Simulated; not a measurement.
## Ca2C (model cell, started as cuprite): phonon inputs changed

Wanted: the effect of changed and faulty phonon settings on Ca2C (model cell, started as cuprite).

Method: DFT PBEsol, scalar-relativistic, plane waves, PAW.

The structure was built from a prototype and need not be the compound's stable phase.

## Step 1: The structure

Symmetry: Pn-3m, No. 224, cubic system. Conventional cell: a = 5.492 Å, b = 5.492 Å, c = 5.492 Å, α = 90.00°, β = 90.00°, γ = 90.00°. C has 4 Ca at 2.38 Å nearest. Ca has 2 C at 2.38 Å nearest. Farther neighbours are not listed.

## Step 2: Zone-centre response

The cell comes from relaxations at this level that are not shown. The zone centre is the only wavevector solved here; it holds the modes that light can see, as far as symmetry allows. No field response is asked, since the mesh shows no gap.

input.yaml reads:

```yaml
crystal:
  lattice:
    - [5.4921644401, 0.0, 0.0]
    - [0.0, 5.4921644401, 0.0]
    - [0.0, 0.0, 5.4921644401]
  atoms:
    - { symbol: C, position: [0.0, 0.0, 0.0] }
    - { symbol: C, position: [0.5, 0.5, 0.5] }
    - { symbol: Ca, position: [0.25, 0.25, 0.25] }
    - { symbol: Ca, position: [0.75, 0.75, 0.25] }
    - { symbol: Ca, position: [0.75, 0.25, 0.75] }
    - { symbol: Ca, position: [0.25, 0.75, 0.75] }
kpoints:
  mp_grid: { grid: [6, 6, 6] }
hamiltonian:
  xc: pbesol
scf:
  occupations: { method: methfessel_paxton, width: 0.15 }
output:
  eigenvalues: true
phonons:
  method: dfpt
```

Command:

```console
$ dft run input.yaml --threads 8 --pin off --max-ram 14336MiB --backend cpu --events-out ev --progress --plain --runs-dir out
```

Numbers of over 12 decimals in the logs are rounded to 6 here.

The program printed:

```text
Engine: dft, aarch64-unknown-linux-gnu
Pseudopotentials: kind: paw
Pseudopotential: C, paw, valence charge 4, recommended cutoff 420 eV (normal), C.paw
Pseudopotential: Ca, paw, valence charge 10, recommended cutoff 420 eV (normal), Ca.paw
Functional definition: PBEsol
  exchange = pbesol_x
  correlation = pbesol_c
Crystal: 6 atoms, lattice volume = 165.665 Å³
Basis set: ecut = 420 eV, 3239 PW (Γ), exchange–correlation on 80×80×80 points (8 copies of the dense FFT grid, shifted against one another)
Bands: 30, of which v1, the nominal top of the filled ones, is band 24 counted from 1 (23 counted from 0)
Symmetry: 48 space group operations
k-points: 68 of 216 (irreducible under 2 space group operations, time reversal used)
Non-local potential: C, projectors of the file, l = 0: 2, l = 1: 2, l = 2: 1
Non-local potential: Ca, projectors of the file, l = 0: 3, l = 1: 2, l = 2: 2
PAW form: soft (Blöchl's): semilocal exchange-correlation on the pseudo side does not see the compensation charge
PAW frozen core: C, regenerated for the run's functional, and the local potential with it (the file was generated under x = pbe(κ = 0.804, μ = 0.219515), c = pbe(β = 0.066725))
PAW frozen core: Ca, regenerated for the run's functional, and the local potential with it (the file was generated under x = pbe(κ = 0.804, μ = 0.219515), c = pbe(β = 0.066725))
PAW one-centre angular grid: C, 110 points (default); XC on 64 Gauss nodes
PAW one-centre angular grid: Ca, 110 points (default); XC on 64 Gauss nodes
Initial density: superposition of atomic densities (neutral atoms: chi_scale 0, normalization atom), corrected by the library's trained network
Initial wavefunctions: pseudopotential atomic-orbital guess
Functional: x = pbesol(κ = 0.804, μ = 0.123457), c = pbesol(β = 0.046)
SCF iter   1: F=—  HF=-7664.081245 eV  |F-HF|=—  |Δ(HF+E_count)|=         —  Δρ=3.84e-3  dr2=2.95e-2  ethr=1.77e-3  ⟨swp⟩=8.6  Hψ=9768  notcnv=0
preconditioner: auto → Kerker (q_TF=auto, 2.219 Å⁻¹)  [metal: Δε(μ)=0.035 eV  Ē_g=4.262 eV  σ=0.150 eV  W_gap=0.19  n_scr=26 (ndim 8)  ℏωp=11.5 eV  f_vac=0.000  D(μ)=5.26/eV (n_scr^D=32)]
SCF iter   2: F=—  HF=-7664.076981 eV  |F-HF|=—  |Δ(HF+E_count)|=   4.26e-3  S|Δr|=    0.00e0  Δρ=1.97e-3  dr2=7.42e-3  ethr=6.14e-5  ⟨swp⟩=2.1  Hψ=2799  notcnv=0
SCF iter   3: F=—  HF=-7664.075384 eV  |F-HF|=—  |Δ(HF+E_count)|=   1.60e-3  S|Δr|=    0.00e0  Δρ=4.10e-4  dr2=4.35e-4  ethr=1.55e-5  ⟨swp⟩=3.0  Hψ=3683  notcnv=0
SCF iter   4: F=—  HF=-7664.075311 eV  |F-HF|=—  |Δ(HF+E_count)|=   7.30e-5  S|Δr|=    0.00e0  Δρ=1.05e-4  dr2=2.38e-5  ethr=9.06e-7  ⟨swp⟩=2.0  Hψ=2433  notcnv=0
SCF iter   5: F=—  HF=-7664.075313 eV  |F-HF|=—  |Δ(HF+E_count)|=   2.81e-6  S|Δr|=    0.00e0  Δρ=3.81e-5  dr2=3.81e-6  ethr=4.96e-8  ⟨swp⟩=2.0  Hψ=2568  notcnv=0
SCF iter   6: F=—  HF=-7664.075313 eV  |F-HF|=—  |Δ(HF+E_count)|=   9.66e-9  S|Δr|=    0.00e0  Δρ=1.10e-5  dr2=3.34e-7  ethr=7.94e-9  ⟨swp⟩=2.0  Hψ=2276  notcnv=0
SCF iter   7: F=—  HF=-7664.075313 eV  |F-HF|=—  |Δ(HF+E_count)|=   4.67e-8  S|Δr|=    0.00e0  Δρ=2.69e-6  dr2=1.35e-8  ethr=6.95e-10  ⟨swp⟩=2.0  Hψ=2905  notcnv=0
SCF iter   8: F=—  HF=-7664.075313 eV  |F-HF|=—  |Δ(HF+E_count)|=   4.51e-9  S|Δr|=    0.00e0  Δρ=5.25e-7  dr2=4.95e-10  ethr=2.81e-11  ⟨swp⟩=2.4  Hψ=2682  notcnv=0
SCF iter   9: F=—  HF=-7664.075313 eV  |F-HF|=—  |Δ(HF+E_count)|=  2.47e-10  S|Δr|=    0.00e0  Δρ=1.31e-7  dr2=2.74e-11  ethr=1.03e-12  ⟨swp⟩=3.0  Hψ=3434  notcnv=0
SCF iter  10: F=-7664.075313 eV  HF=-7664.075313 eV  |F-HF|=4.55e-12  |Δ(HF+E_count)|=  1.09e-11  S|Δr|=    0.00e0  Δρ=1.62e-8  dr2=5.44e-13  ethr=1.00e-12  ⟨swp⟩=7.2  Hψ=8730  notcnv=0
SCF 1 converged in 10 iterations: F = -7664.075313 eV  dr2 = 5.44e-13
  greatest PAW one-centre occupation: 0.996 electrons in one spin orbital (limit 2), on the Ca atom at site 4 (counted from 0), in its partial waves of l = 0
DFPT response loops at Γ: preconditioner auto → Kerker (q_TF=auto, 2.219 Å⁻¹) (partly filled bands, converged f_vac=0.000); β = 1.00, the filter's whole step (`scf.mixing.beta` (0.50) is not read by the response loops under this deck's `scf.mixing.preconditioner`; to damp them name `kerker` or `kerker_dos`, under which they read `scf.mixing.beta`, and type it under 1.00, their step now; both keys bind the ground state too); Broyden in place of MSR1
SCF converged after 10 iterations
Stability not checked: this state was not tested for a lower state beside it, because cold or Methfessel-Paxton smearing, or corrected tetrahedra, fill the levels in a way that the test cannot read (fill_not_monotonic; see scf.lower_state_search)
Free energy (F): -7664.075313 eV
Harris-Foulkes:  -7664.075313 eV  (|F-HF|=4.55e-12)
Internal energy: -7664.067025 eV  (E = F + TS)
E sigma→0 (E₀):  -7664.073241 eV
Entropy (-TS):   -0.008288 eV (-1.381 meV/atom)
Fermi energy:    5.326633 eV
--- Per-component energies (eV) ---
  E_band       = -635.462745
  E_kinetic    = 1275.573761
  E_local      = -3558.274104  (includes V_loc(G=0)·N_el)
  E_nonlocal   = 314.268424
  E_hartree    = 1197.914276
  E_xc         = -633.186594
  E_vxc        = -792.613965  (∫ρ·V_xc dr)
  E_paw        = -3535.844497  (= ΣΔE_a)
  E_vpaw       = -270.245367  (= ΣTr[D̂ρ^β])
  E_aug_tail   = -0.000014  (compensation charges beyond the density's cutoff)
  E_ewald      = -2725.035655
  E_core_change = 0.517378  (= ΣΔE_core)
  E_smearing   = -0.008288  (= −TS)
  E_closure    = -0.000000  (closes the sum)
  Σ components = -7664.075313   (vs F -7664.075313, Δ=0.00e0)
--- Band table (eV; the first three rows and the last of 68) ---
  k-point 0: bands = [... 20 lower, 3.4172, 3.4175, 5.7428, 5.7428, 5.7428, 6.5342, 6.5342, 6.8359, ... 2 higher]
  k-point 1: bands = [... 20 lower, 3.5345, 3.5345, 5.4749, 5.4749, 5.5667, 6.5190, 6.5390, 6.7973, ... 2 higher]
  k-point 2: bands = [... 20 lower, 3.8674, 3.8674, 4.9360, 4.9360, 5.4437, 6.0289, 6.5625, 6.7082, ... 2 higher]
  k-point 67: bands = [... 20 lower, 3.5242, 4.3323, 4.3323, 4.3323, 5.9638, 5.9638, 5.9638, 8.3591, ... 2 higher]
--- Phonons (Γ-DFPT): 2 representative perturbations + reference, on 68 of 216 k-points (Σ response iterations 6) ---
  k mesh reduced under 2 symmetry operations, with k and −k counted as one. Each operation leaves every solved perturbation unchanged. A smaller set is not used because it would not reduce the number of displacements times k-points to solve
  ASR residual: 6.697e-6 → 0.000e0 eV/Å²; symmetrization residual: 1.478e-6 eV/Å²
  ASR residual per site (eV/Å²): 6.70e-6 6.70e-6 8.14e-7 8.14e-7 8.14e-7 8.14e-7
  Γ frequencies (cm⁻¹): -155.15 -155.15 -155.15 0.00 0.00 0.00 108.77 108.77 108.77 172.86 172.86 257.00 388.44 388.44 388.44 399.73 399.73 399.73
  non-analytic LO–TO correction: not included (Born effective charges unavailable; polar crystals: no LO–TO splitting at Γ)
```

Wall time 16 s (8 threads of Arm Neoverse V1, shared host); peak memory 1.5 GiB; 1.9 min of CPU time.

This step gave:

```yaml
volume_per_atom: 27.61 Å³
gap_on_the_k_mesh: 0 eV
sum_rule_residual_before_enforcement: 6.70e-6 eV/Å²
point_group: m-3m
highest_optical_mode_at_the_zone_centre_no_lo_to_term: 399.7 cm⁻¹
lowest_optical_zone_centre_mode: -155.2 cm⁻¹
```

Patterns of degenerate modes are one choice out of their space. Modes at Γ, with each element's share of the kinetic energy (negative means imaginary):

| mode | frequency (cm⁻¹) | symmetry | C % | Ca % |
| --- | --- | --- | --- | --- |
| 1 | -155.2 | T1u | 30 | 70 |
| 2 | -155.2 | T1u | 30 | 70 |
| 3 | -155.2 | T1u | 30 | 70 |
| 4 | 0.0 | acoustic | 13 | 87 |
| 5 | 0.0 | acoustic | 13 | 87 |
| 6 | 0.0 | acoustic | 13 | 87 |
| 7 | 108.8 | T2u | 0 | 100 |
| 8 | 108.8 | T2u | 0 | 100 |
| 9 | 108.8 | T2u | 0 | 100 |
| 10 | 172.9 | Eu | 0 | 100 |
| 11 | 172.9 | Eu | 0 | 100 |
| 12 | 257.0 | A2u | 0 | 100 |
| 13 | 388.4 | T2g | 100 | 0 |
| 14 | 388.4 | T2g | 100 | 0 |
| 15 | 388.4 | T2g | 100 | 0 |
| 16 | 399.7 | T1u | 57 | 43 |
| 17 | 399.7 | T1u | 57 | 43 |
| 18 | 399.7 | T1u | 57 | 43 |

Displacements in mode 3 (-155.2 cm⁻¹), the largest set to 1:
```
C1   0.08 -0.31  1.00
C2   0.08 -0.31  1.00
Ca3  0.27  0.48 -0.25
Ca4 -0.54 -0.33 -0.05
Ca5  0.52 -0.39  0.01
Ca6 -0.29  0.42 -0.31
```

Displacements in mode 11 (172.9 cm⁻¹), the largest set to 1:
```
C1   0.00  0.00  0.00
C2   0.00  0.00  0.00
Ca3 -0.21 -0.79  1.00
Ca4  0.21  0.79  1.00
Ca5  0.21 -0.79 -1.00
Ca6 -0.21  0.79 -1.00
```

Before it was imposed, the acoustic sum rule was missed by 6.7e-6 eV/Å². Small misses are needed for a sound result but don't prove that mesh and cutoff are converged. The lowest optical mode is imaginary, 155.2i cm⁻¹, so the energy falls along it.

## Step 3: Test: a typed displacement of 0.3 Å

The change under test: a typed displacement of 0.3 Å. A short step drowns in force noise and a long one picks up anharmonic terms. Against the base run the input also has finite displacements, to which this key belongs, in place of linear response, in the unit cell and a cap on SCF iterations.

Changes to input.yaml since step 2:

```diff
@@ -18,2 +18,3 @@
   occupations: { method: methfessel_paxton, width: 0.15 }
+  max_iter: 90
 output:
@@ -21,2 +22,4 @@
 phonons:
-  method: dfpt
+  method: fd
+  supercell: [1, 1, 1]
+  amplitude: 0.3
```

The program printed:

```text
[...]
Crystal: 6 atoms, lattice volume = 165.665 Å³
Basis set: ecut = 420 eV, 3239 PW (Γ), exchange–correlation on 80×80×80 points (8 copies of the dense FFT grid, shifted against one another)
Bands: 30, of which v1, the nominal top of the filled ones, is band 24 counted from 1 (23 counted from 0)
Symmetry: 48 space group operations
k-points: 20 of 216
[...]
SCF iter   1: F=—  HF=-7664.081237 eV  |F-HF|=—  |Δ(HF+E_count)|=         —  Δρ=3.83e-3  dr2=2.93e-2  ethr=1.77e-3  ⟨swp⟩=8.3  Hψ=2851  notcnv=0
[...]
SCF iter   8: F=-7664.075313 eV  HF=-7664.075313 eV  |F-HF|=7.46e-11  |Δ(HF+E_count)|=   4.11e-9  S|Δr|=    0.00e0  Δρ=5.25e-7  dr2=5.27e-10  ethr=2.08e-12  ⟨swp⟩=5.2  Hψ=2588  notcnv=0
SCF 1 converged in 8 iterations: F = -7664.075313 eV  dr2 = 5.27e-10
[...]
Symmetry: 4 space group operations
k-points: 52 of 216 (time reversal used)
[...]
iter 1 solved again at ethr=5.15e-4 eV; its pass at ethr=3.10e-3 eV (dr2=2.47e-1 eV) is discarded
SCF iter   1: F=—  HF=-7663.908695 eV  |F-HF|=—  |Δ(HF+E_count)|=         —  Δρ=8.89e-3  dr2=2.70e-1  ethr=5.15e-4  ⟨swp⟩=1.1  Hψ=8675  notcnv=0  defer=14
eigensolver tolerance schedule calibrated: the retry pair's looser diagonalisation under-reported the residual by θ = 0.09 (0.11/decade); ethr = c·dr2/N_el runs at the constant in force after the calibration composes with the one it found (an armed cap, an earlier calibration), c = 8.3e-2
[...]
SCF iter   2: F=—  HF=-7663.869306 eV  |F-HF|=—  |Δ(HF+E_count)|=   3.94e-2  S|Δr|=    0.00e0  Δρ=4.91e-3  dr2=9.77e-2  ethr=4.67e-4  ⟨swp⟩=1.0  Hψ=1540  notcnv=0  defer=14
[...]
SCF iter  11: F=-7663.847002 eV  HF=-7663.847002 eV  |F-HF|=4.55e-12  |Δ(HF+E_count)|=  1.09e-11  S|Δr|=    0.00e0  Δρ=7.10e-8  dr2=1.78e-11  ethr=1.00e-12  ⟨swp⟩=4.0  Hψ=4747  notcnv=0
SCF 2 converged in 11 iterations: F = -7663.847002 eV  dr2 = 1.78e-11
[...]
Symmetry: 2 space group operations
k-points: 68 of 216 (time reversal used)
[...]
SCF iter  11: F=-7663.903350 eV  HF=-7663.903350 eV  |F-HF|=1.36e-11  |Δ(HF+E_count)|=  2.73e-12  S|Δr|=    0.00e0  Δρ=7.83e-8  dr2=2.69e-11  ethr=1.00e-12  ⟨swp⟩=4.0  Hψ=6424  notcnv=0
SCF 3 converged in 11 iterations: F = -7663.903350 eV  dr2 = 2.69e-11
the harmonic batch is solved at displacements of 0.01875 Å and a dr2 threshold of 1.0e-9 eV too, to whose constants those of the typed 0.3 Å and 1.0e-9 eV are held (scf.occupations.method, Limitations)
SCF iter   1: F=—  HF=-7664.081237 eV  |F-HF|=—  |Δ(HF+E_count)|=         —  Δρ=3.83e-3  dr2=2.93e-2  ethr=1.77e-3  ⟨swp⟩=8.3  Hψ=2851  notcnv=0
[...]
SCF iter   8: F=-7664.075313 eV  HF=-7664.075313 eV  |F-HF|=7.46e-11  |Δ(HF+E_count)|=   4.11e-9  S|Δr|=    0.00e0  Δρ=5.25e-7  dr2=5.27e-10  ethr=2.08e-12  ⟨swp⟩=5.2  Hψ=2588  notcnv=0
SCF 4 converged in 8 iterations: F = -7664.075313 eV  dr2 = 5.27e-10
[...]
SCF iter   8: F=-7664.074402 eV  HF=-7664.074402 eV  |F-HF|=6.37e-12  |Δ(HF+E_count)|=  1.36e-10  S|Δr|=    0.00e0  Δρ=1.48e-7  dr2=6.51e-11  ethr=1.00e-12  ⟨swp⟩=4.0  Hψ=4719  notcnv=0
SCF 5 converged in 8 iterations: F = -7664.074402 eV  dr2 = 6.51e-11
[...]
SCF iter   9: F=-7664.074629 eV  HF=-7664.074629 eV  |F-HF|=5.46e-12  |Δ(HF+E_count)|=  1.82e-12  S|Δr|=    0.00e0  Δρ=8.68e-8  dr2=1.47e-11  ethr=1.00e-12  ⟨swp⟩=4.0  Hψ=6185  notcnv=0
SCF 6 converged in 9 iterations: F = -7664.074629 eV  dr2 = 1.47e-11
WARN: the harmonic batch is taken at displacements of 0.01875 Å and a dr2 threshold of 1.0e-9 eV from here on, in place of the typed 0.3 Å and 1.0e-9 eV, a step that its levels, its solves or its constants may not bear out (scf.occupations.method, Limitations); of what is allowed (1 % of a squared frequency or a pattern's product, and what the solves leave) the two part by 13.49
[...]
SCF iter   1: F=—  HF=-7664.081237 eV  |F-HF|=—  |Δ(HF+E_count)|=         —  Δρ=3.83e-3  dr2=2.93e-2  ethr=1.77e-3  ⟨swp⟩=8.3  Hψ=2851  notcnv=0
[...]
SCF iter   8: F=-7664.075313 eV  HF=-7664.075313 eV  |F-HF|=7.46e-11  |Δ(HF+E_count)|=   4.11e-9  S|Δr|=    0.00e0  Δρ=5.25e-7  dr2=5.27e-10  ethr=1.83e-12  ⟨swp⟩=5.2  Hψ=2591  notcnv=0
SCF 7 converged in 8 iterations: F = -7664.075313 eV  dr2 = 5.27e-10
[...]
SCF iter   8: F=-7664.075086 eV  HF=-7664.075086 eV  |F-HF|=1.82e-12  |Δ(HF+E_count)|=  3.09e-11  S|Δr|=    0.00e0  Δρ=7.66e-8  dr2=1.76e-11  ethr=1.00e-12  ⟨swp⟩=4.0  Hψ=4611  notcnv=0
SCF 8 converged in 8 iterations: F = -7664.075086 eV  dr2 = 1.76e-11
[...]
SCF iter   8: F=-7664.075142 eV  HF=-7664.075142 eV  |F-HF|=3.64e-12  |Δ(HF+E_count)|=  1.82e-11  S|Δr|=    0.00e0  Δρ=1.09e-7  dr2=2.23e-11  ethr=1.00e-12  ⟨swp⟩=4.3  Hψ=6256  notcnv=0
SCF 9 converged in 8 iterations: F = -7664.075142 eV  dr2 = 2.23e-11
the harmonic batch is taken at displacements of 0.009375 Å and a dr2 threshold of 8.8e-10 eV from here on, in place of 0.01875 Å and 1.0e-9 eV, a step that its levels, its solves or its constants may not bear out (scf.occupations.method, Limitations); of what is allowed (1 % of a squared frequency or a pattern's product, and what the solves leave) the two part by 0.03
SCF converged after 8 iterations
[...]
Free energy (F): -7664.075313 eV
[...]
Internal energy: -7664.067025 eV  (E = F + TS)
E sigma→0 (E₀):  -7664.073241 eV
Entropy (-TS):   -0.008288 eV (-1.381 meV/atom)
Fermi energy:    5.326634 eV
[...]
--- Band table (eV; the first three rows and the last of 20) ---
  k-point 0: bands = [... 20 lower, 3.4172, 3.4175, 5.7428, 5.7428, 5.7428, 6.5342, 6.5342, 6.8359, ... 2 higher]
  k-point 1: bands = [... 20 lower, 3.5345, 3.5345, 5.4749, 5.4749, 5.5667, 6.5190, 6.5390, 6.7973, ... 2 higher]
  k-point 2: bands = [... 20 lower, 3.8674, 3.8674, 4.9360, 4.9360, 5.4437, 6.0289, 6.5625, 6.7082, ... 2 higher]
  k-point 19: bands = [... 20 lower, 3.5242, 4.3323, 4.3323, 4.3323, 5.9638, 5.9638, 5.9638, 8.3591, ... 2 higher]
--- Phonons: 2 displaced members + reference (amplitude 0.009375 Å, Σ member SCF iterations 16) ---
  symmetry images taken by strict's conditions (phonons.symmetry_images: auto; settled by no image being taken that strict refuses)
  ASR residual: 1.622e-4 → 0.000e0 eV/Å²; symmetrization residual: 1.867e-5 eV/Å²
  largest component of a force at the reference: 1.2e-18 eV/Å
  ASR residual per site (eV/Å²): 9.54e-5 9.54e-5 1.62e-4 1.62e-4 1.62e-4 1.62e-4
[...]
density of states and harmonic sums: on the 11×11×11 q-mesh, interpolated from the force constants of a 1×1×1 supercell (no non-analytic term)
  largest difference from the sums on the solved wave vectors: F 6.90e-1 eV, S 9.41e-4 and C_V 2.71e-4 eV/K
  zero-point energy: 0.206599 eV/cell   skipped modes (ω ≤ 0): 176, of them read as no rigid motion or as one in doubt: 173 (3.077e0 modes/cell left out, lowest -155.15 cm⁻¹)   left out of the sums: 1.71e-1 of the cell's modes: C_V's classical limit lies that fraction below 3 k_B per atom; for a crystal, a wire or a layer, F and S can be off by more, and a phonons.interpolated_qmesh denser along its periods is the remedy for the sampling
```

Run time: 25 s. Hardware: 8 threads; peak memory 0.68 GiB.

Numbers from this step:

```
sum-rule residual before enforcement : 1.62e-4 eV/Å²
```

Patterns of degenerate modes are one choice out of their space. Modes at Γ, with each element's share of the kinetic energy (negative means imaginary):

| mode | frequency (cm⁻¹) | symmetry | C % | Ca % |
| --- | --- | --- | --- | --- |
| 1 | -155.2 | T1u | 30 | 70 |
| 2 | -155.2 | T1u | 30 | 70 |
| 3 | -155.2 | T1u | 30 | 70 |
| 4 | 0.0 | acoustic | 13 | 87 |
| 5 | 0.0 | acoustic | 13 | 87 |
| 6 | 0.0 | acoustic | 13 | 87 |
| 7 | 108.8 | T2u | 0 | 100 |
| 8 | 108.8 | T2u | 0 | 100 |
| 9 | 108.8 | T2u | 0 | 100 |
| 10 | 172.8 | Eu | 0 | 100 |
| 11 | 172.8 | Eu | 0 | 100 |
| 12 | 257.0 | A2u | 0 | 100 |
| 13 | 388.4 | T2g | 100 | 0 |
| 14 | 388.4 | T2g | 100 | 0 |
| 15 | 388.4 | T2g | 100 | 0 |
| 16 | 399.7 | T1u | 57 | 43 |
| 17 | 399.7 | T1u | 57 | 43 |
| 18 | 399.7 | T1u | 57 | 43 |

With finite displacements and a typed displacement of 0.3 Å in place of linear response, the modes at Γ move by less than 0.1 cm⁻¹. The program judged the typed step too long and went on with 0.009375 Å, as its log says.

(Part 1 of 2 ends here.)

[Logs are printed without paths, hosts, clocks, repeated set-up lines and the standing remarks that a program may print on its own settings, such as how far it seeks lower states.]

[Hosts, paths, dates, database ids (printed as entryN), source tags and the programs' standing remarks are cut or masked in the printed files.]
